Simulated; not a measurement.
# O on Li(110): change of the work function

Aim: the work function of Li(110) at several coverages of O (longbridge site), and the dipole that each adsorbate carries.

Calculated with an electronic-structure code; plane-wave DFT, r2SCAN, built-in PAW, in the first sound run; inputs show where later runs differ.

Most raw output is cut from this account.

## (1) The starting structure

The cell holds 4 atoms: 4 Li. Its edges and angles: a = 3.022 Å, b = 3.022 Å, c = 25.403 Å, α = 90.0°, β = 90.0°, γ = 70.5°. Vacuum lies along c.

## (2) The clean slab

The bare slab comes first, as the zero from which every change is counted. The two lowest layers are held at bulk places and the upper ones relax. The dipole correction removes the false field that a one-sided slab makes across the periodic vacuum, so each face gets a flat vacuum level of its own.

input.yaml

```yaml
crystal:
  lattice:
    - [2.4678026663, -1.745, 0.0]
    - [2.4678026663, 1.745, 0.0]
    - [0.0, 0.0, 25.403407999]
  atoms:
    - { symbol: Li, position: [0.0, 0.0, 0.3542831734] }
    - { symbol: Li, position: [0.5, 0.5, 0.4514277245] }
    - { symbol: Li, position: [0.0, 0.0, 0.5485722755] }
    - { symbol: Li, position: [0.5, 0.5, 0.6457168266] }
kpoints:
  mp_grid: { grid: [11, 11, 1] }
hamiltonian:
  xc: r2scan
scf:
  occupations: { method: fermi_dirac, width: 0.1 }
  convergence: { dr2_threshold: 1.0e-08 }
efield:
  axis: 3
  dipole_correction: true
  ramp_position: 0.97
  ramp_width: 0.06
relax:
  f_tol: 0.02
  max_steps: 60
  constraints: [{ sites: [0, 1] }]
output:
  write_potential: true
  write_density: true
  volumetric_format: npy
```

The run is started by

```sh
$ dft run input.yaml --threads 4 --pin off --max-ram 6144MiB --backend cpu --events-out ev --progress --plain --runs-dir out
```

Run time: 6.2 s. Hardware: 4 threads of Intel Xeon 6975P-C (Granite Rapids), shared host; peak memory 0.66 GiB; 23 s of CPU time.

The steps of the relaxation:

| step | energy less that of the first step (eV) | largest force component (eV/Å) |
| --- | --- | --- |
| 1 | 0.0000 | 0.0758 |
| 2 | -0.0043 | 0.0083 |

Forces are held to the 4 operations that the run works with; a distortion that breaks them can't arise in this run.

The atoms that moved most (Å):

| atom | dx | dy | dz | length |
| --- | --- | --- | --- | --- |
| Li4 | 0.000 | 0.000 | -0.106 | 0.106 |

Final coordinates:

```xyz
4
Lattice="2.4678 -1.7450 0.0000 2.4678 1.7450 0.0000 0.0000 0.0000 25.4034" Properties=species:S:1:pos:R:3
Li    0.0000    0.0000    9.0000
Li    2.4678    0.0000   11.4678
Li    0.0000    0.0000   13.9377
Li    2.4678    0.0000   16.2979
```

This step gave:

| Quantity | Value |
| --- | --- |
| energy at zero smearing | -819.9952 eV |
| work function, upper face | 3.252 eV |
| work function, lower face | 3.308 eV |
| dipole along the normal | 0.002685 e·Å |
| step between the vacuum levels | -0.05640 eV |

Running mean over 2.468 Å of the planar mean; the ramp of the sawtooth is left out. The electron's electrostatic potential energy less the Fermi level by z:

| z (Å) | electron's electrostatic potential energy less the Fermi level (eV) |
| --- | --- |
| 3.5 | 3.31 |
| 4.0 | 3.31 |
| 4.5 | 3.30 |
| 5.0 | 3.29 |
| 5.5 | 3.26 |
| 6.0 | 3.18 |
| 6.5 | 2.98 |
| 7.0 | 2.54 |
| 7.5 | 1.54 |
| 8.0 | 0.0694 |
| 8.5 | -0.791 |
| 9.0 | -0.956 |
| 9.5 | -0.862 |
| 10.0 | -0.743 |
| 10.5 | -0.684 |
| 11.0 | -0.675 |
| 11.5 | -0.680 |
| 12.0 | -0.677 |
| 12.5 | -0.665 |
| 13.0 | -0.657 |
| 13.5 | -0.662 |
| 14.0 | -0.692 |
| 14.5 | -0.789 |
| 15.0 | -0.979 |
| 15.5 | -0.989 |
| 16.0 | -0.961 |
| 16.5 | -0.932 |
| 17.0 | -0.548 |
| 17.5 | 0.644 |
| 18.0 | 2.02 |
| 18.5 | 2.71 |
| 19.0 | 3.03 |
| 19.5 | 3.16 |
| 20.0 | 3.22 |
| 20.5 | 3.24 |
| 21.0 | 3.25 |
| 21.5 | 3.25 |
| 22.0 | 3.25 |

The relaxation took 2 steps and lowered the energy by 0.0043 eV; the largest force on the free atoms ends at 0.0083 eV/Å.

The work function of the upper face is 3.25 eV.

## (3) Adsorbate added, k-mesh 4×4×1, coverage 0.111 ML

System of this step: Li36O (O/Li(110)). The cell holds 37 atoms: 36 Li and 1 O. Its edges and angles: a = 9.067 Å, b = 9.067 Å, c = 26.146 Å, α = 90.0°, β = 90.0°, γ = 70.5°. Vacuum lies along c.

The clean slab as it ended is repeated in the plane and the adsorbate is set on one face; the cell's size fixes the coverage, and the k-mesh shrinks with it to keep the sampling density about even. Adsorbate and upper layers relax, since the dipole depends on the height.

input.yaml

```yaml
crystal:
  lattice:
    - [7.4034079989, -5.235, 0.0]
    - [7.4034079989, 5.235, 0.0]
    - [0.0, 0.0, 26.1455521384]
  atoms:
    - { symbol: Li, position: [0.0, 0.0, 0.3442268097] }
    - { symbol: Li, position: [0.1666666667, 0.1666666667, 0.4386139029] }
    - { symbol: Li, position: [0.0, 0.0, 0.5330812111] }
    - { symbol: Li, position: [0.1666666667, 0.1666666667, 0.6233513073] }
    - { symbol: Li, position: [0.0, 0.3333333333, 0.3442268097] }
    - { symbol: Li, position: [0.1666666667, 0.5, 0.4386139029] }
    - { symbol: Li, position: [0.0, 0.3333333333, 0.5330812111] }
    - { symbol: Li, position: [0.1666666667, 0.5, 0.6233513073] }
[... 25 atom lines left out ...]
    - { symbol: Li, position: [0.8333333333, 0.8333333333, 0.4386139029] }
    - { symbol: Li, position: [0.6666666667, 0.6666666667, 0.5330812111] }
    - { symbol: Li, position: [0.8333333333, 0.8333333333, 0.6233513073] }
    - { symbol: O, position: [0.0, 0.0, 0.6557731903] }
kpoints:
  mp_grid: { grid: [4, 4, 1] }
hamiltonian:
  xc: r2scan
scf:
  occupations: { method: fermi_dirac, width: 0.1 }
  convergence: { dr2_threshold: 1.0e-08 }
efield:
  axis: 3
  dipole_correction: true
  ramp_position: 0.97
  ramp_width: 0.06
relax:
  f_tol: 0.02
  max_steps: 60
  constraints:
    - { sites: [0, 1, 4, 5, 8, 9, 12, 13, 16, 17, 20, 21, 24, 25, 28, 29, 32, 33] }
output:
  bader: true
  write_potential: true
  write_density: true
  volumetric_format: npy
```

Wall time 10 min (4 threads); peak memory 5.9 GiB; 39 min of CPU time.

The steps of the relaxation:

| step | energy less that of the first step (eV) | largest force component (eV/Å) |
| --- | --- | --- |
| 1 | 0.0000 | 2.2157 |
| 2 | -0.9097 | 1.6861 |
| 3 | -1.6299 | 1.0224 |
| 4 | -2.1381 | 0.7585 |
| 5 | -2.4258 | 0.5788 |
| 6 | -2.5246 | 0.5534 |
| 7 | -2.5520 | 0.2775 |
| 8 | -2.5686 | 0.0635 |
| 9 | -2.5703 | 0.0133 |

The run keeps the 4 symmetry operations that it works with, so distortions that break them were not tested.

The atoms that moved most (Å):

| atom | dx | dy | dz | length |
| --- | --- | --- | --- | --- |
| O37 | 0.000 | 0.000 | -1.002 | 1.002 |
| Li4 | -0.642 | 0.000 | 0.026 | 0.643 |
| Li36 | 0.642 | 0.000 | 0.026 | 0.643 |
| Li3 | 0.000 | 0.000 | 0.336 | 0.336 |
| Li8 | -0.187 | -0.175 | -0.113 | 0.280 |
| Li16 | -0.187 | 0.175 | -0.113 | 0.280 |
| Li32 | 0.187 | 0.175 | -0.113 | 0.280 |
| Li24 | 0.187 | -0.175 | -0.113 | 0.280 |

The relaxed structure:

```xyz
37
Lattice="7.4034 -5.2350 0.0000 7.4034 5.2350 0.0000 0.0000 0.0000 26.1456" Properties=species:S:1:pos:R:3
Li    0.0000    0.0000    9.0000
Li    2.4678    0.0000   11.4678
Li    0.0000    0.0000   14.2735
Li    1.8256    0.0000   16.3243
Li    2.4678    1.7450    9.0000
Li    4.9356    1.7450   11.4678
Li    2.4847    1.7662   13.8826
Li    4.7490    1.5701   16.1845
Li    4.9356    3.4900    9.0000
Li    7.4034    3.4900   11.4678
Li    4.9187    3.4688   13.8826
Li    7.4034    3.4262   16.2907
Li    2.4678   -1.7450    9.0000
Li    4.9356   -1.7450   11.4678
Li    2.4847   -1.7662   13.8826
Li    4.7490   -1.5701   16.1845
Li    4.9356    0.0000    9.0000
Li    7.4034    0.0000   11.4678
Li    4.8931    0.0000   13.8080
Li    7.4034    0.0000   16.2503
Li    7.4034    1.7450    9.0000
Li    9.8712    1.7450   11.4678
Li    7.4034    1.6738   13.9064
Li   10.0579    1.5701   16.1845
Li    4.9356   -3.4900    9.0000
Li    7.4034   -3.4900   11.4678
Li    4.9187   -3.4688   13.8826
Li    7.4034   -3.4262   16.2907
Li    7.4034   -1.7450    9.0000
Li    9.8712   -1.7450   11.4678
Li    7.4034   -1.6738   13.9064
Li   10.0579   -1.5701   16.1845
Li    9.8712    0.0000    9.0000
Li   12.3390    0.0000   11.4678
Li    9.9137    0.0000   13.8080
Li   12.9812    0.0000   16.3243
O     0.0000    0.0000   16.1435
```

Numbers from this step:

```
energy at zero smearing        : -7951.4365 eV
work function, upper face      : 3.039 eV
work function, lower face      : 3.323 eV
dipole along the normal        : 0.1216 e·Å
step between the vacuum levels : -0.2840 eV
```

Running mean over 2.468 Å of the planar mean; the ramp of the sawtooth is left out. The electron's electrostatic potential energy less the Fermi level by z:

| z (Å) | electron's electrostatic potential energy less the Fermi level (eV) |
| --- | --- |
| 3.0 | 3.32 |
| 3.5 | 3.32 |
| 4.0 | 3.32 |
| 4.5 | 3.32 |
| 5.0 | 3.30 |
| 5.5 | 3.27 |
| 6.0 | 3.19 |
| 6.5 | 2.99 |
| 7.0 | 2.54 |
| 7.5 | 1.55 |
| 8.0 | 0.0714 |
| 8.5 | -0.786 |
| 9.0 | -0.953 |
| 9.5 | -0.856 |
| 10.0 | -0.731 |
| 10.5 | -0.664 |
| 11.0 | -0.649 |
| 11.5 | -0.656 |
| 12.0 | -0.676 |
| 12.5 | -0.705 |
| 13.0 | -0.656 |
| 13.5 | -0.645 |
| 14.0 | -0.693 |
| 14.5 | -0.837 |
| 15.0 | -1.15 |
| 15.5 | -1.21 |
| 16.0 | -1.12 |
| 16.5 | -1.05 |
| 17.0 | -0.598 |
| 17.5 | 0.725 |
| 18.0 | 2.04 |
| 18.5 | 2.62 |
| 19.0 | 2.87 |
| 19.5 | 2.97 |
| 20.0 | 3.01 |
| 20.5 | 3.03 |
| 21.0 | 3.04 |
| 21.5 | 3.04 |
| 22.0 | 3.04 |
| 22.5 | 3.04 |
| 23.0 | 3.04 |

The relaxation took 9 steps and lowered the energy by 2.6 eV; the largest force on the free atoms ends at 0.013 eV/Å.

The covered face has 3.04 eV, -0.21 eV against the clean one; the bare back face has moved by +0.01 eV, a measure of how thin the slab is. The added atoms end 0.2 Å under the highest substrate atom on average, so this is no overlayer any more.

## (4) The covered slab, k-mesh 6×6×1, coverage 0.25 ML

System of this step: Li16O (O/Li(110)). The cell holds 17 atoms: 16 Li and 1 O. Cell: a = 6.045 Å, b = 6.045 Å, c = 26.146 Å, α = 90.0°, β = 90.0°, γ = 70.5°. Vacuum lies along c.

Another coverage, to see how the dipoles act on each other as their distance changes.

input.yaml

```yaml
crystal:
  lattice:
    - [4.9356053326, -3.49, 0.0]
    - [4.9356053326, 3.49, 0.0]
    - [0.0, 0.0, 26.1455521384]
  atoms:
    - { symbol: Li, position: [0.0, 0.0, 0.3442268097] }
    - { symbol: Li, position: [0.25, 0.25, 0.4386139029] }
    - { symbol: Li, position: [0.0, 0.0, 0.5330812111] }
    - { symbol: Li, position: [0.25, 0.25, 0.6233513073] }
    - { symbol: Li, position: [0.0, 0.5, 0.3442268097] }
    - { symbol: Li, position: [0.25, 0.75, 0.4386139029] }
    - { symbol: Li, position: [0.0, 0.5, 0.5330812111] }
    - { symbol: Li, position: [0.25, 0.75, 0.6233513073] }
    - { symbol: Li, position: [0.5, 0.0, 0.3442268097] }
    - { symbol: Li, position: [0.75, 0.25, 0.4386139029] }
    - { symbol: Li, position: [0.5, 0.0, 0.5330812111] }
    - { symbol: Li, position: [0.75, 0.25, 0.6233513073] }
    - { symbol: Li, position: [0.5, 0.5, 0.3442268097] }
    - { symbol: Li, position: [0.75, 0.75, 0.4386139029] }
    - { symbol: Li, position: [0.5, 0.5, 0.5330812111] }
    - { symbol: Li, position: [0.75, 0.75, 0.6233513073] }
    - { symbol: O, position: [0.0, 0.0, 0.6557731903] }
kpoints:
  mp_grid: { grid: [6, 6, 1] }
hamiltonian:
  xc: r2scan
scf:
  occupations: { method: fermi_dirac, width: 0.1 }
  convergence: { dr2_threshold: 1.0e-08 }
efield:
  axis: 3
  dipole_correction: true
  ramp_position: 0.97
  ramp_width: 0.06
relax:
  f_tol: 0.02
  max_steps: 60
  constraints: [{ sites: [0, 1, 4, 5, 8, 9, 12, 13] }]
output:
  bader: true
  dos: { projected: true, e_range: [-8, 4] }
  write_potential: true
  write_density: true
  volumetric_format: npy
  elf: true
```

Elapsed: 4 min, on 4 threads; peak memory 3 GiB; 15 min of CPU time.

The steps of the relaxation:

| step | energy less that of the first step (eV) | largest force component (eV/Å) |
| --- | --- | --- |
| 1 | 0.0000 | 2.2714 |
| 2 | -0.9184 | 1.6679 |
| 3 | -1.6202 | 1.0533 |
| 4 | -2.1254 | 0.7761 |
| 5 | -2.3729 | 0.6139 |
| 6 | -2.4922 | 0.1774 |
| 7 | -2.5125 | 0.0281 |
| 8 | -2.5127 | 0.0221 |
| 9 | -2.5129 | 0.0011 |

The run keeps the 4 symmetry operations that it works with, so distortions that break them were not tested.

The atoms that moved most (Å):

| atom | dx | dy | dz | length |
| --- | --- | --- | --- | --- |
| O17 | 0.000 | 0.000 | -1.069 | 1.069 |
| Li4 | -0.641 | 0.000 | -0.059 | 0.643 |
| Li16 | 0.641 | 0.000 | -0.059 | 0.643 |
| Li3 | 0.000 | 0.000 | 0.266 | 0.266 |
| Li11 | 0.000 | 0.000 | -0.126 | 0.126 |
| Li7 | 0.000 | 0.000 | -0.126 | 0.126 |
| Li8 | 0.000 | -0.082 | -0.082 | 0.116 |
| Li12 | 0.000 | 0.082 | -0.082 | 0.116 |

Final coordinates:

```xyz
17
Lattice="4.9356 -3.4900 0.0000 4.9356 3.4900 0.0000 0.0000 0.0000 26.1456" Properties=species:S:1:pos:R:3
Li    0.0000    0.0000    9.0000
Li    2.4678    0.0000   11.4678
Li    0.0000    0.0000   14.2041
Li    1.8273    0.0000   16.2393
Li    2.4678    1.7450    9.0000
Li    4.9356    1.7450   11.4678
Li    2.4678    1.7450   13.8121
Li    4.9356    1.6629   16.2161
Li    2.4678   -1.7450    9.0000
Li    4.9356   -1.7450   11.4678
Li    2.4678   -1.7450   13.8121
Li    4.9356   -1.6629   16.2161
Li    4.9356    0.0000    9.0000
Li    7.4034    0.0000   11.4678
Li    4.9356    0.0000   13.8401
Li    8.0440    0.0000   16.2393
O     0.0000    0.0000   16.0765
```

This step gave:

| Property | Result |
| --- | --- |
| energy at zero smearing | -3851.4685 eV |
| work function, upper face | 2.727 eV |
| work function, lower face | 3.277 eV |
| dipole along the normal | 0.1049 e·Å |
| step between the vacuum levels | -0.5508 eV |

The density of states has structure finer than the step of the table below, so its rows give means over 0.5 eV, whole bins alone (the curve runs from -8 to 1.98 eV). Peaks (eV: height): -4.42: 46.0, -4.33: 47.7, -4.06: 32.1, -0.36: 10.8, 0.12: 12.8, 1.05: 14.2, 1.56: 12.3.

Table of density of states by energy, zero at the Fermi level; means over each step:

| energy (eV) | density of states (states/eV a cell) |
| --- | --- |
| -5.0 | 0 |
| -4.5 | 9.93 |
| -4.0 | 3.58 |
| -3.5 | 0.870 |
| -3.0 | 1.92 |
| -2.5 | 3.21 |
| -2.0 | 3.68 |
| -1.5 | 4.31 |
| -1.0 | 5.54 |
| -0.5 | 4.96 |
| 0.0 | 7.76 |
| 0.5 | 6.45 |
| 1.0 | 9.26 |
| 1.5 | 6.32 |

Projected DOS per atom over height of the atomic layer and energy from the Fermi level. Layers: Li4 Li4 Li4 Li4O from below.

Ten even steps from '_' (0.00 states/eV) to '@' (1.56 states/eV), each cell a mean:
```
______..
______..
........
........
::::::..
::......
::::....
::......
......__
......__
__..____
__..____
________
______@@
______++
________
________
________
________
________
________
________
```
Columns: height of the atomic layer (Å) from 9 to 16.2; rows upwards: energy from the Fermi level (eV) from -7.96 to 1.95.

ELF in the ca plane at fractional y = 0.000, with atoms of Li and O within 0.2 Å of it. It is the smooth field of the valence electrons, not physical close to the nuclei.

Ten even steps from '0' (0.00 × 1e-1) to '9' (9.82 × 1e-1), each cell a mean:
```
11004981145555665128823876775310000000000000
22200100355545666301103788874210000000000000
34442224665545566531002456643100000000000000
34566667765545666654211121111000000000000000
34555456665555666532232110000000000000000000
23310002466555664100024432222221000000000000
22102640256666651055104676665532100000000000
11006992046666650399504788877643200000000000
11004971146666651288304777776543100000000000
22200210356556663011014555444332100000000000
34442124666555665311133321111110000000000000
34566667765545666654321111000000000000000000
34555456665545666642111344332100000000000000
23310002465545566410003677764200000000000000
11101640155555665104503787875310000000000000
11007992045555665039933864775310000000000000
```
Columns run along c (16.0 Å, from fractional 0.27 to 0.89 of the cell), rows up along a (6.0 Å). Atoms in or near the plane, at fractional coordinates: Li at (0.34, 0.00), Li at (0.54, 0.00), Li at (0.34, 0.50), Li at (0.53, 0.50), O at (0.61, 0.00).

Electrostatic potential energy in the ca plane at fractional y = 0.000, with atoms of Li and O within 0.2 Å of it. With pseudopotentials it is smooth inside the atoms' cores, unlike the true potential.

Values in eV, 9 rows by 16 columns, each cell a mean:
```
  0 -11 -16   0   1   1  -5 -19  -9 -18   2   2   2   2   2   2
  1  -2  -2   1   0   1   0  -2   0  -1   1   1   1   2   2   2
  1  -1  -1   1   0   1   0  -1   0  -2   0   1   1   2   2   2
  0  -9 -12   0   1   0 -11  -9   0   0   1   1   1   2   2   2
  0 -16 -21   0   1   0 -20 -17   0   1   1   1   1   2   2   2
  1  -5  -7   0   1   0  -6  -5   0  -1   0   1   1   2   2   2
  1   0   0   1   0   1   0   0   0  -2   0   1   1   2   2   2
  1  -3  -4   1   0   1  -1  -5   0  -3   1   1   1   2   2   2
  0 -14 -20   0   1   1  -8 -24 -12 -23   2   2   2   2   2   2
```
Columns run along c (16.0 Å, from fractional 0.27 to 0.89 of the cell; values clipped at the 3rd and 97th percentile), rows up along a (6.0 Å). Atoms in or near the plane, at fractional coordinates: Li at (0.34, 0.00), Li at (0.54, 0.00), Li at (0.34, 0.50), Li at (0.53, 0.50), O at (0.61, 0.00).

Valence density in the ca plane at fractional y = 0.000, with atoms of Li and O within 0.2 Å of it. It is the smooth field of the valence electrons, not physical close to the nuclei.

Values in e/Å³, 9 rows by 16 columns, each cell a mean:
```
0.0 0.5 1.2 0.0 0.0 0.0 0.2 1.6 1.1 2.6 0.1 0.0 0.0 0.0 0.0 0.0
0.0 0.0 0.1 0.1 0.0 0.0 0.0 0.0 0.2 0.3 0.0 0.0 0.0 0.0 0.0 0.0
0.0 0.0 0.1 0.1 0.0 0.1 0.1 0.0 0.0 0.0 0.0 0.0 0.0 0.0 0.0 0.0
0.0 0.3 0.6 0.1 0.1 0.1 0.5 0.4 0.0 0.0 0.0 0.0 0.0 0.0 0.0 0.0
0.0 1.3 2.9 0.1 0.1 0.1 2.5 1.7 0.0 0.0 0.0 0.0 0.0 0.0 0.0 0.0
0.0 0.1 0.2 0.1 0.1 0.1 0.1 0.1 0.0 0.0 0.0 0.0 0.0 0.0 0.0 0.0
0.0 0.0 0.1 0.1 0.0 0.1 0.0 0.0 0.1 0.1 0.0 0.0 0.0 0.0 0.0 0.0
0.0 0.0 0.1 0.1 0.0 0.0 0.1 0.1 0.3 0.5 0.1 0.0 0.0 0.0 0.0 0.0
0.0 1.0 2.4 0.0 0.0 0.0 0.3 3.1 1.6 3.8 0.1 0.0 0.0 0.0 0.0 0.0
```
Columns run along c (16.0 Å, from fractional 0.27 to 0.89 of the cell), rows up along a (6.0 Å). Atoms in or near the plane, at fractional coordinates: Li at (0.34, 0.00), Li at (0.54, 0.00), Li at (0.34, 0.50), Li at (0.53, 0.50), O at (0.61, 0.00).

The relaxation took 9 steps and lowered the energy by 2.5 eV; the largest force on the free atoms ends at 0.0011 eV/Å.

By hand: a sheet of dipoles makes a step −p/(ε₀A) in the electron's potential. With e/ε₀ = 180.95 V·Å, p = 0.1049 e·Å and A = 34.45 Å², that is −180.95 × (0.1049) / 34.45 = -0.551 eV, and the two vacuum levels of the run differ by -0.551 eV.

The covered face has 2.73 eV, -0.53 eV against the clean one; the bare back face has moved by -0.03 eV, a measure of how thin the slab is. The added atoms end 0.2 Å under the highest substrate atom on average, so this is no overlayer any more.

## (5) Adsorbate added, k-mesh 6×6×1, coverage 0.5 ML

System of this step: Li8O (O/Li(110)). The cell holds 18 atoms: 16 Li and 2 O. Its edges and angles: a = 6.045 Å, b = 6.045 Å, c = 26.146 Å, α = 90.0°, β = 90.0°, γ = 70.5°. Vacuum lies along c.

Edit input.yaml of step 4 so:

```diff
@@ -23,2 +23,3 @@
     - { symbol: O, position: [0.0, 0.0, 0.6557731903] }
+    - { symbol: O, position: [0.5, 0.5, 0.6557731903] }
 kpoints:
@@ -45,2 +46 @@
   volumetric_format: npy
-  elf: true
```

It took 3.8 min on 4 threads; peak memory 3.1 GiB.

The steps of the relaxation:

| step | energy less that of the first step (eV) | largest force component (eV/Å) |
| --- | --- | --- |
| 1 | 0.0000 | 3.0751 |
| 2 | -1.5588 | 2.2318 |
| 3 | -2.5742 | 1.4492 |
| 4 | -3.2978 | 1.0006 |
| 5 | -3.9718 | 0.6745 |
| 6 | -4.0910 | 1.1986 |
| 7 | -4.2509 | 0.2735 |
| 8 | -4.3299 | 0.1700 |
| 9 | -4.3413 | 0.0754 |
| 10 | -4.3441 | 0.0056 |

Forces are held to the 8 operations that the run works with; a distortion that breaks them can't arise in this run.

The atoms that moved most (Å):

| atom | dx | dy | dz | length |
| --- | --- | --- | --- | --- |
| Li3 | 0.000 | 0.000 | 0.713 | 0.713 |
| Li15 | 0.000 | 0.000 | 0.713 | 0.713 |
| O18 | 0.000 | 0.000 | -0.696 | 0.696 |
| O17 | 0.000 | 0.000 | -0.696 | 0.696 |
| Li12 | 0.000 | 0.000 | 0.530 | 0.530 |
| Li8 | 0.000 | 0.000 | 0.530 | 0.530 |
| Li7 | 0.000 | 0.000 | -0.309 | 0.309 |
| Li11 | 0.000 | 0.000 | -0.309 | 0.309 |

Final coordinates:

```cif
data_structure
_symmetry_space_group_name_H-M 'P 1'
_symmetry_Int_Tables_number 1
_cell_length_a 6.0449
_cell_length_b 6.0449
_cell_length_c 26.1456
_cell_angle_alpha 90.000
_cell_angle_beta 90.000
_cell_angle_gamma 70.529
_cell_volume 900.73
loop_
_atom_site_label
_atom_site_type_symbol
_atom_site_fract_x
_atom_site_fract_y
_atom_site_fract_z
_atom_site_occupancy
Li1 Li 0.00000 0.00000 0.34423 1
Li2 Li 0.25000 0.25000 0.43861 1
Li3 Li 0.00000 0.00000 0.56034 1
Li4 Li 0.25000 0.25000 0.62125 1
Li5 Li 0.00000 0.50000 0.34423 1
Li6 Li 0.25000 0.75000 0.43861 1
Li7 Li 0.00000 0.50000 0.52126 1
Li8 Li 0.25000 0.75000 0.64363 1
Li9 Li 0.50000 0.00000 0.34423 1
Li10 Li 0.75000 0.25000 0.43861 1
Li11 Li 0.50000 0.00000 0.52126 1
Li12 Li 0.75000 0.25000 0.64363 1
Li13 Li 0.50000 0.50000 0.34423 1
Li14 Li 0.75000 0.75000 0.43861 1
Li15 Li 0.50000 0.50000 0.56034 1
Li16 Li 0.75000 0.75000 0.62125 1
O17 O 0.00000 0.00000 0.62917 1
O18 O 0.50000 0.50000 0.62917 1
```

The relaxation took 10 steps and lowered the energy by 4.3 eV; the largest force on the free atoms ends at 0.0056 eV/Å.

The covered face has 2.28 eV, -0.98 eV against the clean one; the bare back face has moved by -0.00 eV, a measure of how thin the slab is. The added atoms end 0.4 Å under the highest substrate atom on average, so this is no overlayer any more.

(Part 1 of 2 ends here.)

[Logs are printed without paths, hosts, clocks, repeated set-up lines and the standing remarks that a program may print on its own settings, such as how far it seeks lower states.]

[Hosts, paths, dates, database ids (printed as entryN), source tags and the programs' standing remarks are cut or masked in the printed files.]

[Maps of the electrostatic potential energy from the program leave out the sawtooth potential of an applied field or a dipole correction, so their vacuum need not be flat; planar profiles and work functions include it.]

[The density of states shown here was stored with 400 of the rows of the run's finer table, so its peaks can read low, often by over a quarter, or be missed, and its means over a window can be off by a tenth or more.]
